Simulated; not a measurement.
**SnI2 (1T monolayer): converging the G0W0 gap**

Aim: see how the G0W0 gap of SnI2 (1T monolayer) on PBE moves with empty bands and screening cutoff, and what each rung costs.

Calculated with an electronic-structure code; G0W0 on PBE, plane waves, PAW.

Report form: the programs' logs are mostly left out.

### Step 1. Starting point

The cell holds 3 atoms: 1 Sn and 2 I. Cell: a = 4.575 Å, b = 4.575 Å, c = 30.600 Å, α = 90.0°, β = 90.0°, γ = 120.0°. Vacuum lies along c.

The structure was relaxed with PBE. The runs that relaxed it are not among those shown. Spin-orbit coupling is left out unless a step names it. The default PAW set here is soft_2. Its files were made with PBE. The Coulomb interaction is cut off across the vacuum.

### Step 2. 238 empty bands, screening to 33 eV

Now the one-shot GW correction: screening in the RPA, then the self-energy of the levels asked for.

Contents of input.yaml:

```yaml
crystal:
  lattice:
    - [4.575192308, 0.0, 0.0]
    - [-2.287596154, 3.962232766, 0.0]
    - [0.0, 0.0, 30.6]
  atoms:
    - { symbol: Sn, position: [0.0, 0.0, 0.5] }
    - { symbol: I, position: [0.3333333333, 0.6666666667, 0.5603230293] }
    - { symbol: I, position: [0.6666666667, 0.3333333333, 0.4396769707] }
  periodic: [true, true, false]
kpoints:
  mp_grid: { grid: [6, 6, 1] }
hamiltonian:
  xc: pbe
scf:
  occupations: { method: fixed }
gw:
  n_empty_bands: 238
  ecut_chi: 33.0
  qp_bands: [v2, c2]
  qp_kpoints: band_edges
  screening: { model: contour_deformation }
```

Launch:

```bash
dft run input.yaml --threads 3 --pin off --max-ram 92160MiB --backend cuda --events-out ev --progress --plain --runs-dir out --devices 1 --max-vram 13GiB
```

Run time: 28 s. Hardware: 1 × NVIDIA H100 80GB HBM3 (shared by 6 runs) with 3 threads of AMD EPYC 7R13 (Zen 3), shared host; peak memory 1.6 GiB.

This step gave:

- bands summed: 262
- plane waves in the screening matrix: 245
- q-points in the mesh: 36
- G0W0 gap on the mesh: 3.179 eV
- k of the valence top: 0, 0.1667, 0
- k of the conduction bottom: 0, 0, 0
- starting gap on the mesh: 2.075 eV
- Z at the valence top: 0.7561
- Z at the conduction bottom: 0.7802
- least direct G0W0 gap on the computed points: 3.612 eV

The gap on the mesh goes from 2.07 eV to 3.18 eV, a correction of +1.10 eV. Between the two edge states, bare exchange in place of the xc potential would open the gap by 5.42 eV, and correlation takes back 4.32 eV.

### Step 3. 675 empty bands, screening to 66 eV

Bands and screening cutoff are moved together, since each hides the error of the other.

Edit input.yaml of step 2 so:

```diff
@@ -17,4 +17,4 @@
 gw:
-  n_empty_bands: 238
-  ecut_chi: 33.0
+  n_empty_bands: 675
+  ecut_chi: 66.0
   qp_bands: [v2, c2]
```

The job ended after 62 s (1 × NVIDIA H100 80GB HBM3 (shared by 6 runs) with 3 threads; peak memory 2.7 GiB; 1.7 min of CPU time).

This step gave:

| Property | Result |
| --- | --- |
| bands summed | 699 |
| plane waves in the screening matrix | 611 |
| q-points in the mesh | 36 |
| G0W0 gap on the mesh | 3.348 eV |
| k of the valence top | 0, 0.1667, 0 |
| k of the conduction bottom | 0, 0, 0 |
| starting gap on the mesh | 2.075 eV |
| Z at the valence top | 0.7504 |
| Z at the conduction bottom | 0.7789 |
| least direct G0W0 gap on the computed points | 3.751 eV |

Against the run with 6×6×1 mesh, 238 empty bands, screening to 33 eV, the gap moves by +0.17 eV.

### Step 4. 1453 empty bands, screening to 110 eV

Edit input.yaml of step 3 so:

```diff
@@ -16,5 +16,6 @@
   occupations: { method: fixed }
+  convergence: { dr2_threshold: 1.0e-10 }
 gw:
-  n_empty_bands: 675
-  ecut_chi: 66.0
+  n_empty_bands: 1453
+  ecut_chi: 110.0
   qp_bands: [v2, c2]
```

Run time: 2 min. Hardware: 1 × NVIDIA H100 80GB HBM3 (shared by 6 runs) with 3 threads; peak memory 5.6 GiB; 3.1 min of CPU time.

Numbers from this step:

```yaml
bands_summed: 1477
plane_waves_in_the_screening_matrix: 1433
g0w0_gap_on_the_mesh: 3.444 eV
k_of_the_valence_top: 0, 0.1667, 0
k_of_the_conduction_bottom: 0, 0, 0
starting_gap_on_the_mesh: 2.075 eV
least_direct_g0w0_gap_on_the_computed_points: 3.826 eV
```

Against the run with 6×6×1 mesh, 675 empty bands, screening to 66 eV, the gap moves by +0.10 eV.

### Step 5. 2669 empty bands, screening to 165 eV

Edit input.yaml of step 4 so:

```diff
@@ -16,6 +16,5 @@
   occupations: { method: fixed }
-  convergence: { dr2_threshold: 1.0e-10 }
 gw:
-  n_empty_bands: 1453
-  ecut_chi: 110.0
+  n_empty_bands: 2669
+  ecut_chi: 165.0
   qp_bands: [v2, c2]
```

Elapsed: 5.6 min, on 1 × NVIDIA H100 80GB HBM3 (shared by 6 runs) with 3 threads; peak memory 13 GiB; 6.1 min of CPU time.

Numbers from this step:

| Item | Value |
| --- | --- |
| bands summed | 2693 |
| plane waves in the screening matrix | 2681 |
| G0W0 gap on the mesh | 3.493 eV |
| k of the valence top | 0.1667, 0.1667, 0 |
| k of the conduction bottom | 0, 0, 0 |
| starting gap on the mesh | 2.075 eV |
| least direct G0W0 gap on the computed points | 3.867 eV |

Against the run with 6×6×1 mesh, 1453 empty bands, screening to 110 eV, the gap moves by +0.05 eV.

### Step 6. Changing the k mesh: 3×3×1 mesh, 675 empty bands, screening to 66 eV

A second mesh at equal bands and cutoff isolates the sampling error. Bands and cutoff differ from the step before, so it is read against an earlier run that matches them.

Edit input.yaml of step 5 so:

```diff
@@ -11,3 +11,3 @@
 kpoints:
-  mp_grid: { grid: [6, 6, 1] }
+  mp_grid: { grid: [3, 3, 1] }
 hamiltonian:
@@ -17,4 +17,4 @@
 gw:
-  n_empty_bands: 2669
-  ecut_chi: 165.0
+  n_empty_bands: 675
+  ecut_chi: 66.0
   qp_bands: [v2, c2]
```

The job ended after 16 s (1 × NVIDIA H100 80GB HBM3 (shared by 6 runs) with 3 threads; peak memory 1.9 GiB; 19 s of CPU time).

This step gave:

* bands summed: 699
* plane waves in the screening matrix: 611
* G0W0 gap on the mesh: 3.376 eV
* k of the valence top: 0.3333, 0.3333, 0
* k of the conduction bottom: 0, 0, 0
* starting gap on the mesh: 2.157 eV
* least direct G0W0 gap on the computed points: 3.689 eV

Against the run with 6×6×1 mesh, 675 empty bands, screening to 66 eV, the gap moves by +0.03 eV, while the start moved by +0.08 eV. A band edge is found at another k point on this mesh.

### Step 7. Changing the k mesh: 9×9×1 mesh, 675 empty bands, screening to 66 eV

Edit input.yaml of step 6 so:

```diff
@@ -11,3 +11,3 @@
 kpoints:
-  mp_grid: { grid: [3, 3, 1] }
+  mp_grid: { grid: [9, 9, 1] }
 hamiltonian:
```

Elapsed: 2.7 min, on 1 × NVIDIA H100 80GB HBM3 (shared by 6 runs) with 3 threads; peak memory 4 GiB; 5.1 min of CPU time.

This step gave:

- bands summed: 699
- plane waves in the screening matrix: 611
- G0W0 gap on the mesh: 3.322 eV
- k of the valence top: 0.1111, 0.1111, 0
- k of the conduction bottom: 0, 0, 0
- starting gap on the mesh: 2.047 eV
- least direct G0W0 gap on the computed points: 3.761 eV

Against the run with 3×3×1 mesh, 675 empty bands, screening to 66 eV, the gap moves by −0.05 eV, while the start moved by −0.11 eV. A band edge is found at another k point on this mesh.

### Step 8. Convergence and cost

Times are wall times on 1 × NVIDIA H100 80GB HBM3 (shared by 6 runs) with 3 threads of AMD EPYC 7R13 (Zen 3), shared host, good to a factor of about two.

| mesh | files | frequency | bands summed | cutoff (eV) | start (eV) | G0W0 (eV) | time | host memory (GiB) |
| --- | --- | --- | --- | --- | --- | --- | --- | --- |
| 6×6×1 | default PAW | contour deformation | 262 | 33 | 2.075 | 3.179 | 28 s | 1.6 |
| 6×6×1 | default PAW | contour deformation | 699 | 66 | 2.075 | 3.348 | 62 s | 2.7 |
| 6×6×1 | default PAW | contour deformation | 1477 | 110 | 2.075 | 3.444 | 2 min | 5.6 |
| 6×6×1 | default PAW | contour deformation | 2693 | 165 | 2.075 | 3.493 | 5.6 min | 13 |
| 3×3×1 | default PAW | contour deformation | 699 | 66 | 2.157 | 3.376 | 16 s | 1.9 |
| 9×9×1 | default PAW | contour deformation | 699 | 66 | 2.047 | 3.322 | 2.7 min | 4.0 |

The parts of the quasiparticle energy at the two band edges (eV; QP = start + Σx + Σc − Vxc):

| run | edge | start | Σx | Σc | Vxc | Z | QP |
| --- | --- | --- | --- | --- | --- | --- | --- |
| 262 bands | valence top | -6.04 | -16.64 | 1.48 | -14.82 | 0.76 | -6.38 |
| 262 bands | conduction bottom | -3.96 | -7.13 | -2.85 | -10.73 | 0.78 | -3.20 |
| 699 bands | valence top | -6.04 | -16.64 | 1.10 | -14.82 | 0.75 | -6.75 |
| 699 bands | conduction bottom | -3.96 | -7.13 | -3.05 | -10.73 | 0.78 | -3.41 |
| 1477 bands | valence top | -6.04 | -16.64 | 0.87 | -14.82 | 0.75 | -6.99 |
| 1477 bands | conduction bottom | -3.96 | -7.13 | -3.19 | -10.73 | 0.78 | -3.54 |
| 2693 bands | valence top | -6.03 | -16.64 | 0.76 | -14.79 | 0.75 | -7.13 |
| 2693 bands | conduction bottom | -3.96 | -7.13 | -3.28 | -10.73 | 0.78 | -3.63 |

### Step 9. What came out

```yaml
262_bands_33_ev: 3.179 eV
699_bands_66_ev: 3.348 eV
1477_bands_110_ev: 3.444 eV
2693_bands_165_ev: 3.493 eV
mesh_and_start: 6×6×1, PBE
```

In words: From 262 to 2693 bands the gap moves by +0.31 eV while the time grows 12-fold. The states at the edges change along the series or lie close to crossing, so no limit is drawn from it. On the 3×3×1 mesh in place of 6×6×1 the gap differs by +0.03 eV, of which +0.08 eV is already in the start. On the 9×9×1 mesh in place of 6×6×1 the gap differs by −0.03 eV, of which −0.03 eV is already in the start. The mesh in the plane is coarse for a sheet; gap and any exciton binding can still move on denser ones. The many-body steps are scalar-relativistic: spin-orbit coupling is not in them.

[Paths, hosts, dates, memory and timing lines, banners, echoed tables and standing remarks are left out of the program output.]

[Logs are printed without paths, hosts, clocks, repeated set-up lines and the standing remarks that a program may print on its own settings, such as how far it seeks lower states.]

[Runs of the session that timed out or met a known fault of the program may be left out.]

[Cells called generated may have been cut or substituted from an entry of the Crystallography Open Database or the Materials Project.]

[Hosts, paths, dates, database ids (printed as entryN), source tags and the programs' standing remarks are cut or masked in the printed files.]
